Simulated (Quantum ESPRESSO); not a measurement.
# Carriers in PbF2 (invented, CdI2 type), part 4 of 5

How do electrons and holes move in PbF2 (invented, CdI2 type)? Find the band edges, their curvature and the transport coefficients against doping.

Quantum ESPRESSO 7.5; DFT PBE, scalar-relativistic, plane waves, SSSP efficiency pseudopotentials.

So far, gap on the ground-state mesh (eV): step 2 (a first look on a coarse mesh) 3.27; step 3 (relaxing cell and atoms, occupations fixed, SCF threshold …) 3.04. The relaxed cell has a = 3.983, c = 5.080 Å (conventional setting).

## 5. Bands over the whole zone

A mesh of 18×18×12 points at fixed density shows where the extrema lie and feeds the interpolation.

The input, nscf.in:

```
&CONTROL
  verbosity = 'high'
  calculation = 'nscf'
  prefix      = 'x'
  outdir      = './tmp'
  pseudo_dir  = './pseudo'
/
&SYSTEM
  nbnd = 23
  ibrav       = 0
  nat         = 3
  ntyp        = 2
  ecutwfc     = 60.0
  ecutrho     = 480.0
  occupations = 'fixed'
/
&ELECTRONS
  diago_full_acc = .true.
  diago_thr_init = 1.0d-9
  conv_thr         = 1.0d-12
  mixing_beta      = 0.7
  electron_maxstep = 100
/
ATOMIC_SPECIES
 Pb    207.2000  Pb.upf
 F      18.9984  F.upf
CELL_PARAMETERS angstrom
     3.982809094    0.000000000    0.000000000
    -1.991404547    3.449213853    0.000000000
     0.000000000    0.000000000    5.080068683
ATOMIC_POSITIONS crystal
 Pb     0.000000000   0.000000000   0.000000000
 F      0.333333333   0.666666667   0.197558868
 F      0.666666667   0.333333333   0.802441132
K_POINTS automatic
 18 18 12 0 0 0
```

Run with:

```sh
$ OMP_NUM_THREADS=1 mpirun -n 4 pw.x -nk 4 -in nscf.in > nscf.out
```

Log:

```text
[banner, memory and clock lines left out]
Program PWSCF v.7.5

     file Pb.upf: wavefunction(s)  6S renormalized

     Atomic positions and unit cell read from directory:
     ./tmp/x.save/

     Message from routine setup:
     using ibrav=0 with symmetry is DISCOURAGED, use correct ibrav instead

     G-vector sticks info

     bravais-lattice index     =            0
     lattice parameter (alat)  =       7.5264  a.u.
     unit-cell volume          =     470.9511 (a.u.)^3
     number of atoms/cell      =            3
     number of atomic types    =            2
     number of electrons       =        28.00
     number of Kohn-Sham states=           23
     kinetic-energy cutoff     =      60.0000  Ry
     charge density cutoff     =     480.0000  Ry
     Exchange-correlation=  SLA  PW   PBX  PBC
                           (   1   4   3   4   0   0   0)

     celldm(1)=   7.526418  celldm(2)=   0.000000  celldm(3)=   0.000000
     celldm(4)=   0.000000  celldm(5)=   0.000000  celldm(6)=   0.000000

     crystal axes: (cart. coord. in units of alat)
               a(1) = (   1.000000   0.000000   0.000000 )
               a(2) = (  -0.500000   0.866025   0.000000 )
               a(3) = (   0.000000   0.000000   1.275499 )

     reciprocal axes: (cart. coord. in units 2 pi/alat)
               b(1) = (  1.000000  0.577350 -0.000000 )
               b(2) = (  0.000000  1.154701  0.000000 )
               b(3) = (  0.000000 -0.000000  0.784007 )

     PseudoPot. # 1 for Pb read from file:
     ./pseudo/Pb.upf
     Pseudo is Projector augmented-wave + core cor, Zval = 14.0
     Shape of augmentation charge: PSQ
     Using radial grid of 1281 points,  6 beta functions with:
                l(1) =   0
                l(2) =   0
                l(3) =   1
                l(4) =   1
                l(5) =   2
                l(6) =   2
     Q(r) pseudized with 0 coefficients

     PseudoPot. # 2 for F  read from file:
     ./pseudo/F.upf
     Pseudo is Ultrasoft, Zval =  7.0
     Using radial grid of  799 points,  4 beta functions with:
                l(1) =   0
                l(2) =   0
                l(3) =   1
                l(4) =   1
     Q(r) pseudized with  8 coefficients,  rinner =    0.950   0.950   0.950

     atomic species   valence    mass     pseudopotential
     Pb               14.00   207.20000     Pb( 1.00)
     F                 7.00    18.99840     F ( 1.00)

     12 Sym. Ops., with inversion, found

   Cartesian axes

     site n.     atom                  positions (alat units)
         1        Pb     tau(   1) = (   0.0000000   0.0000000   0.0000000  )
         2        F      tau(   2) = (  -0.0000000   0.5773503   0.2519861  )
         3        F      tau(   3) = (   0.5000000   0.2886751   1.0235128  )

   Crystallographic axes

     site n.     atom                  positions (cryst. coord.)
         1        Pb     tau(   1) = (  0.0000000  0.0000000  0.0000000  )
         2        F      tau(   2) = (  0.3333333  0.6666667  0.1975589  )
         3        F      tau(   3) = (  0.6666667  0.3333333  0.8024411  )

     number of k points=   394
                       cart. coord. in units 2pi/alat
        k(    1) = (   0.0000000   0.0000000   0.0000000), wk =   0.0005144
        k(    2) = (   0.0000000   0.0000000   0.0653339), wk =   0.0010288
        k(    3) = (   0.0000000   0.0000000   0.1306678), wk =   0.0010288
        k(    4) = (   0.0000000   0.0000000   0.1960017), wk =   0.0010288
        k(    5) = (   0.0000000   0.0000000   0.2613356), wk =   0.0010288
        k(    6) = (   0.0000000   0.0000000   0.3266696), wk =   0.0010288
        [...]

                       cryst. coord.
        k(    1) = (   0.0000000   0.0000000   0.0000000), wk =   0.0005144
        k(    2) = (   0.0000000   0.0000000   0.0833333), wk =   0.0010288
        k(    3) = (   0.0000000   0.0000000   0.1666667), wk =   0.0010288
        k(    4) = (   0.0000000   0.0000000   0.2500000), wk =   0.0010288
        k(    5) = (   0.0000000   0.0000000   0.3333333), wk =   0.0010288
        k(    6) = (   0.0000000   0.0000000   0.4166667), wk =   0.0010288
        [...]

     Dense  grid:    83677 G-vectors     FFT dimensions: (  54,  54,  72)

     Smooth grid:    29477 G-vectors     FFT dimensions: (  40,  40,  48)

     Dynamical RAM for                 wfc:       1.30 MB

     Dynamical RAM for     wfc (w. buffer):       1.30 MB

     Dynamical RAM for           str. fact:       2.55 MB

     Dynamical RAM for           local pot:       0.00 MB

     Dynamical RAM for          nlocal pot:       1.92 MB

     Dynamical RAM for                qrad:       3.52 MB

     Dynamical RAM for          rho,v,vnew:       8.64 MB

     Dynamical RAM for           G-vectors:       5.01 MB

     Dynamical RAM for          h,s,v(r/c):       0.10 MB

     Dynamical RAM for          <psi|beta>:       0.01 MB

     Dynamical RAM for                 psi:       2.59 MB

     Dynamical RAM for                hpsi:       2.59 MB

     Dynamical RAM for                spsi:       2.59 MB

     Dynamical RAM for      wfcinit/wfcrot:       2.61 MB

     Dynamical RAM for           addusdens:      60.97 MB

     The potential is recalculated from file :
     ./tmp/x.save/charge-density

     Starting wfcs are   17 randomized atomic wfcs +    6 random wfcs
     Checking if some PAW data can be deallocated...
       PAW data deallocated on    2 nodes for type:  1

     Band Structure Calculation
     Davidson diagonalization with overlap

     Computing kpt #:     1  of    99 on this pool

     Computing kpt #:     2  of    99 on this pool

     Computing kpt #:     3  of    99 on this pool

     Computing kpt #:     4  of    99 on this pool

     Computing kpt #:     5  of    99 on this pool

     Computing kpt #:     6  of    99 on this pool

     Computing kpt #:     7  of    99 on this pool

     Computing kpt #:     8  of    99 on this pool

     Computing kpt #:     9  of    99 on this pool

     Computing kpt #:    10  of    99 on this pool

     Computing kpt #:    11  of    99 on this pool

     Computing kpt #:    12  of    99 on this pool

     Computing kpt #:    13  of    99 on this pool

     Computing kpt #:    14  of    99 on this pool

     Computing kpt #:    15  of    99 on this pool

     Computing kpt #:    16  of    99 on this pool

[...]
c_bands:  1 eigenvalues not converged

[...]
Computing kpt #:    92  of    99 on this pool

     Computing kpt #:    93  of    99 on this pool

     Computing kpt #:    94  of    99 on this pool

     Computing kpt #:    95  of    99 on this pool

     Computing kpt #:    96  of    99 on this pool

     Computing kpt #:    97  of    99 on this pool

     Computing kpt #:    98  of    99 on this pool

     Computing kpt #:    99  of    99 on this pool

     ethr =  1.00E-09,  avg # of iterations = 63.0

     End of band structure calculation

          k = 0.0000 0.0000 0.0000 (  3659 PWs)   bands (ev):

   -18.6344 -18.2890 -12.6729 -12.6214 -12.6214 -12.5850 -12.5850  -3.4344
    -0.0655  -0.0655   0.0687   0.0687   0.5967   0.6288   6.3682   9.7135
     9.7135   9.9844  15.4275  16.6407  17.1353  17.1353  19.8215

          k = 0.0000 0.0000 0.0653 (  3665 PWs)   bands (ev):

   -18.6334 -18.2901 -12.6725 -12.6214 -12.6214 -12.5850 -12.5850  -3.4342
    -0.0670  -0.0670   0.0708   0.0708   0.5108   0.7205   6.2676   9.7159
     9.7159  10.1679  15.4570  16.6354  17.0762  17.0762  19.8333

          k = 0.0000 0.0000 0.1307 (  3702 PWs)   bands (ev):

   -18.6304 -18.2931 -12.6714 -12.6216 -12.6216 -12.5850 -12.5850  -3.4337
    -0.0709  -0.0709   0.0764   0.0764   0.4212   0.8262   6.0236   9.7227
     9.7227  10.6596  15.5410  16.6038  16.9257  16.9257  19.8603

          k = 0.0000 0.0000 0.1960 (  3708 PWs)   bands (ev):

   -18.6263 -18.2973 -12.6698 -12.6217 -12.6217 -12.5850 -12.5850  -3.4330
    -0.0758  -0.0758   0.0836   0.0836   0.3461   0.9247   5.7398   9.7320
     9.7320  11.3513  15.6574  16.5083  16.7405  16.7405  19.3585

     [... levels at further points cut ...]
          k =-0.2778 0.5453-0.3267 (  3689 PWs)   bands (ev):

   -18.4441 -18.4369 -12.6493 -12.6145 -12.6135 -12.4538 -12.4228  -4.1447
    -0.9677  -0.9136  -0.2729   0.5788   0.5979   2.2039   7.1808   8.1735
     8.8090  12.0381  12.7445  15.7813  17.4413  18.3316  18.9028

     highest occupied, lowest unoccupied level (ev):     2.2260    5.2697

     XML data file, pseudopotentials, collected wavefunctions
```

The job ended after 3.3 min (4 MPI ranks of Arm Neoverse V1, shared host; peak memory 0.13 GiB).

Numbers from this step:

| Property | Result |
| --- | --- |
| gap on the band mesh | 3.044 eV |

## 6. Bands along a path

The levels are followed along a path through the zone.

A path through the symmetry points, for the eye.

bands.in, as its differences from nscf.in of step 5:

```diff
@@ -2,3 +2,3 @@
   verbosity = 'high'
-  calculation = 'nscf'
+  calculation = 'bands'
   prefix      = 'x'
@@ -34,3 +34,12 @@
  F      0.666666667   0.333333333   0.802441132
-K_POINTS automatic
- 18 18 12 0 0 0
+K_POINTS crystal
+ 75
+   0.000000000  0.000000000  0.000000000 1
+   0.062500000  0.000000000  0.000000000 1
+   0.125000000  0.000000000  0.000000000 1
+   0.187500000  0.000000000  0.000000000 1
+   0.250000000  0.000000000  0.000000000 1
+   0.312500000  0.000000000  0.000000000 1
+   0.375000000  0.000000000  0.000000000 1
+   0.437500000  0.000000000  0.000000000 1
+      [... 67 more points cut here ...]
```

Run with:

```sh
$ OMP_NUM_THREADS=1 mpirun -n 4 pw.x -nk 4 -in bands.in > bands.out
```

Log:

```text
[banner, memory and clock lines left out]
Program PWSCF v.7.5

     file Pb.upf: wavefunction(s)  6S renormalized

     Atomic positions and unit cell read from directory:
     ./tmp/x.save/

     Message from routine setup:
     using ibrav=0 with symmetry is DISCOURAGED, use correct ibrav instead

     G-vector sticks info

     bravais-lattice index     =            0
     lattice parameter (alat)  =       7.5264  a.u.
     unit-cell volume          =     470.9511 (a.u.)^3
     number of atoms/cell      =            3
     number of atomic types    =            2
     number of electrons       =        28.00
     number of Kohn-Sham states=           23
     kinetic-energy cutoff     =      60.0000  Ry
     charge density cutoff     =     480.0000  Ry
     Exchange-correlation=  SLA  PW   PBX  PBC
                           (   1   4   3   4   0   0   0)

     celldm(1)=   7.526418  celldm(2)=   0.000000  celldm(3)=   0.000000
     celldm(4)=   0.000000  celldm(5)=   0.000000  celldm(6)=   0.000000

     crystal axes: (cart. coord. in units of alat)
               a(1) = (   1.000000   0.000000   0.000000 )
               a(2) = (  -0.500000   0.866025   0.000000 )
               a(3) = (   0.000000   0.000000   1.275499 )

     reciprocal axes: (cart. coord. in units 2 pi/alat)
               b(1) = (  1.000000  0.577350 -0.000000 )
               b(2) = (  0.000000  1.154701  0.000000 )
               b(3) = (  0.000000 -0.000000  0.784007 )

     PseudoPot. # 1 for Pb read from file:
     ./pseudo/Pb.upf
     Pseudo is Projector augmented-wave + core cor, Zval = 14.0
     Shape of augmentation charge: PSQ
     Using radial grid of 1281 points,  6 beta functions with:
                l(1) =   0
                l(2) =   0
                l(3) =   1
                l(4) =   1
                l(5) =   2
                l(6) =   2
     Q(r) pseudized with 0 coefficients

     PseudoPot. # 2 for F  read from file:
     ./pseudo/F.upf
     Pseudo is Ultrasoft, Zval =  7.0
     Using radial grid of  799 points,  4 beta functions with:
                l(1) =   0
                l(2) =   0
                l(3) =   1
                l(4) =   1
     Q(r) pseudized with  8 coefficients,  rinner =    0.950   0.950   0.950

     atomic species   valence    mass     pseudopotential
     Pb               14.00   207.20000     Pb( 1.00)
     F                 7.00    18.99840     F ( 1.00)

     12 Sym. Ops., with inversion, found

   Cartesian axes

     site n.     atom                  positions (alat units)
         1        Pb     tau(   1) = (   0.0000000   0.0000000   0.0000000  )
         2        F      tau(   2) = (  -0.0000000   0.5773503   0.2519861  )
         3        F      tau(   3) = (   0.5000000   0.2886751   1.0235128  )

   Crystallographic axes

     site n.     atom                  positions (cryst. coord.)
         1        Pb     tau(   1) = (  0.0000000  0.0000000  0.0000000  )
         2        F      tau(   2) = (  0.3333333  0.6666667  0.1975589  )
         3        F      tau(   3) = (  0.6666667  0.3333333  0.8024411  )

     number of k points=    75
                       cart. coord. in units 2pi/alat
        k(    1) = (   0.0000000   0.0000000   0.0000000), wk =   0.0266667
        k(    2) = (   0.0625000   0.0360844   0.0000000), wk =   0.0266667
        k(    3) = (   0.1250000   0.0721688   0.0000000), wk =   0.0266667
        k(    4) = (   0.1875000   0.1082532   0.0000000), wk =   0.0266667
        k(    5) = (   0.2500000   0.1443376   0.0000000), wk =   0.0266667
        k(    6) = (   0.3125000   0.1804220   0.0000000), wk =   0.0266667
        [...]

                       cryst. coord.
        k(    1) = (   0.0000000   0.0000000   0.0000000), wk =   0.0266667
        k(    2) = (   0.0625000  -0.0000000   0.0000000), wk =   0.0266667
        k(    3) = (   0.1250000  -0.0000000   0.0000000), wk =   0.0266667
        k(    4) = (   0.1875000  -0.0000000   0.0000000), wk =   0.0266667
        k(    5) = (   0.2500000  -0.0000000   0.0000000), wk =   0.0266667
        k(    6) = (   0.3125000   0.0000000   0.0000000), wk =   0.0266667
        [...]

     Dense  grid:    83677 G-vectors     FFT dimensions: (  54,  54,  72)

     Smooth grid:    29477 G-vectors     FFT dimensions: (  40,  40,  48)

     Dynamical RAM for                 wfc:       1.30 MB

     Dynamical RAM for     wfc (w. buffer):       1.30 MB

     Dynamical RAM for           str. fact:       2.55 MB

     Dynamical RAM for           local pot:       0.00 MB

     Dynamical RAM for          nlocal pot:       1.92 MB

     Dynamical RAM for                qrad:       3.52 MB

     Dynamical RAM for          rho,v,vnew:       8.64 MB

     Dynamical RAM for           G-vectors:       5.01 MB

     Dynamical RAM for          h,s,v(r/c):       0.10 MB

     Dynamical RAM for          <psi|beta>:       0.01 MB

     Dynamical RAM for                 psi:       2.59 MB

     Dynamical RAM for                hpsi:       2.59 MB

     Dynamical RAM for                spsi:       2.59 MB

     Dynamical RAM for      wfcinit/wfcrot:       2.61 MB

     Dynamical RAM for           addusdens:      60.97 MB

     The potential is recalculated from file :
     ./tmp/x.save/charge-density

     Starting wfcs are   17 randomized atomic wfcs +    6 random wfcs
     Checking if some PAW data can be deallocated...
       PAW data deallocated on    2 nodes for type:  1

     Band Structure Calculation
     Davidson diagonalization with overlap

     Computing kpt #:     1  of    19 on this pool

     Computing kpt #:     2  of    19 on this pool

     Computing kpt #:     3  of    19 on this pool

     Computing kpt #:     4  of    19 on this pool

     Computing kpt #:     5  of    19 on this pool

     Computing kpt #:     6  of    19 on this pool

     Computing kpt #:     7  of    19 on this pool

     Computing kpt #:     8  of    19 on this pool

     Computing kpt #:     9  of    19 on this pool

     Computing kpt #:    10  of    19 on this pool

     Computing kpt #:    11  of    19 on this pool

     Computing kpt #:    12  of    19 on this pool

     Computing kpt #:    13  of    19 on this pool

     Computing kpt #:    14  of    19 on this pool

     Computing kpt #:    15  of    19 on this pool

     Computing kpt #:    16  of    19 on this pool

     Computing kpt #:    17  of    19 on this pool

     Computing kpt #:    18  of    19 on this pool

     Computing kpt #:    19  of    19 on this pool

     ethr =  1.00E-09,  avg # of iterations = 56.4

     End of band structure calculation

          k = 0.0000 0.0000 0.0000 (  3659 PWs)   bands (ev):

   -18.6344 -18.2890 -12.6729 -12.6214 -12.6214 -12.5850 -12.5850  -3.4344
    -0.0655  -0.0655   0.0687   0.0687   0.5967   0.6288   6.3682   9.7135
     9.7135   9.9844  15.4275  16.6407  17.1353  17.1353  19.8215

          k = 0.0625 0.0361 0.0000 (  3658 PWs)   bands (ev):

   -18.6287 -18.2936 -12.6722 -12.6213 -12.6158 -12.5828 -12.5820  -3.4673
    -0.1485  -0.1386   0.0970   0.1243   0.6009   0.7064   6.4273   9.3128
     9.7329  10.2881  15.5843  15.9527  17.1873  17.8861  19.2753

          k = 0.1250 0.0722 0.0000 (  3676 PWs)   bands (ev):

   -18.6123 -18.3066 -12.6703 -12.6216 -12.6072 -12.5731 -12.5695  -3.5577
    -0.2915  -0.2652   0.1076   0.2013   0.6079   0.9073   6.5940   8.7651
     9.7871  10.5931  15.1123  15.9796  17.3432  18.4493  18.8601

          k = 0.1875 0.1083 0.0000 (  3700 PWs)   bands (ev):

   -18.5873 -18.3263 -12.6680 -12.6230 -12.6060 -12.5587 -12.5376  -3.6855
    -0.4439  -0.4033   0.1047   0.2661   0.6087   1.1702   6.8337   8.2491
     9.8656  10.8290  14.3872  16.1040  17.6006  18.0495  18.3804

     [... levels at further points cut ...]
          k = 0.3333 0.5774 0.0000 (  3687 PWs)   bands (ev):

   -18.4405 -18.4405 -12.6517 -12.6132 -12.6132 -12.4372 -12.4372  -4.2232
    -0.8426  -0.8426  -0.1852   0.4809   0.4809   2.2029   8.2174   8.2174
     8.2683  12.0796  13.4972  13.4972  15.9643  15.9643  19.5955

     XML data file, pseudopotentials, collected wavefunctions
```

The job ended after 38 s (4 MPI ranks; peak memory 0.13 GiB; 2.5 min of CPU time).

The electronic bands at the labelled points (eV, zero at the Fermi or highest occupied level of the dense run; v1 is the highest filled band, c1 the lowest empty one):

```csv
point,v4,v3,v2,v1,c1,c2,c3,c4
Γ,-2.16,-2.16,-1.63,-1.60,4.14,7.49,7.49,7.76
halfway,-2.12,-1.91,-1.63,-0.78,4.84,5.64,7.73,8.80
M,-2.04,-1.83,-1.70,-0.16,4.53,6.04,7.94,9.24
halfway,-2.22,-1.81,-1.70,-0.10,4.98,6.06,7.14,9.58
K,-2.41,-1.75,-1.75,-0.02,5.99,5.99,6.04,9.85
halfway,-2.11,-1.95,-1.63,-0.61,5.12,5.44,7.54,8.97
Γ,-2.16,-2.16,-1.63,-1.60,4.14,7.49,7.49,7.76
halfway,-2.14,-2.14,-1.88,-1.30,3.51,7.51,7.51,9.12
A,-2.13,-2.13,-1.98,-1.15,3.04,7.53,7.53,11.13
halfway,-1.99,-1.95,-1.77,-0.71,3.74,6.13,7.76,10.44
L,-1.91,-1.88,-1.76,-0.19,4.26,5.64,7.96,9.13
halfway,-2.29,-1.68,-1.68,-0.10,4.60,5.73,7.28,9.36
H,-2.55,-1.62,-1.62,0.00,4.96,6.25,6.25,10.05
halfway,-2.19,-1.79,-1.75,-0.58,3.96,5.98,7.60,10.26
A,-2.13,-2.13,-1.98,-1.15,3.04,7.53,7.53,11.13
jump to L,-1.91,-1.88,-1.76,-0.19,4.26,5.64,7.96,9.13
halfway,-1.99,-1.85,-1.71,-0.17,4.46,5.66,7.95,9.61
M,-2.04,-1.83,-1.70,-0.16,4.53,6.04,7.94,9.24
jump to H,-2.55,-1.62,-1.62,0.00,4.96,6.25,6.25,10.05
halfway,-2.48,-1.68,-1.68,-0.01,5.40,6.11,6.11,10.57
K,-2.41,-1.75,-1.75,-0.02,5.99,5.99,6.04,9.85
```

The electronic bands as a text plot (rows in eV, shown from -3.3 to 7.8 only):

```
    7.5 |++++    +     ++++++++++++++++    +     ++++++
    7.1 |+        +   +     +       +       +   +   +
    6.6 | +        + +     +         +       + +
    6.1 |  +   +++++++                +      ++   ++       ++++++
    5.7 |   +++    ++++++ +            ++++++  +++     ++++    +
    5.2 |             ++++                                  +++
    4.8 |  ++++++++       +                 +++++
    4.3 |++                +++          ++++     +     +++++
    3.8 |                     ++      ++          ++
    3.4 |                       ++  ++              +
    2.9 |                         ++                 ++
    2.5 |
    2.0 |
    1.5 |
    1.1 |
    0.6 |
    0.1 |          ***                      ****            *****
   -0.3 |    ******   ***              *****    **     *****
   -0.8 |   *            **          **           ***
   -1.2 | **               *  *******                **
   -1.7 |************************  ******************* **********
   -2.2 |*********** *******************  **    ******* ****
   -2.6 | ***       *  ******       ****    ****  ****      *****
   -3.1 |    *************            *************    **********
         Γ      M   K        Γ    A      L    H      A|L  M|H   K
```

On this path the gap is indirect, 3.04 eV, with the valence top at H and the conduction bottom at A. The least direct gap is 4.19 eV.

(Part 4 of 5 ends here.)

[Launcher and loader lines and one remark on files are left out of these logs.]

[Logs are printed without paths, hosts, clocks, repeated set-up lines and the standing remarks that a program may print on its own settings, such as how far it seeks lower states.]

[Hosts, paths, dates, database ids (printed as entryN), source tags and the programs' standing remarks are cut or masked in the printed files.]
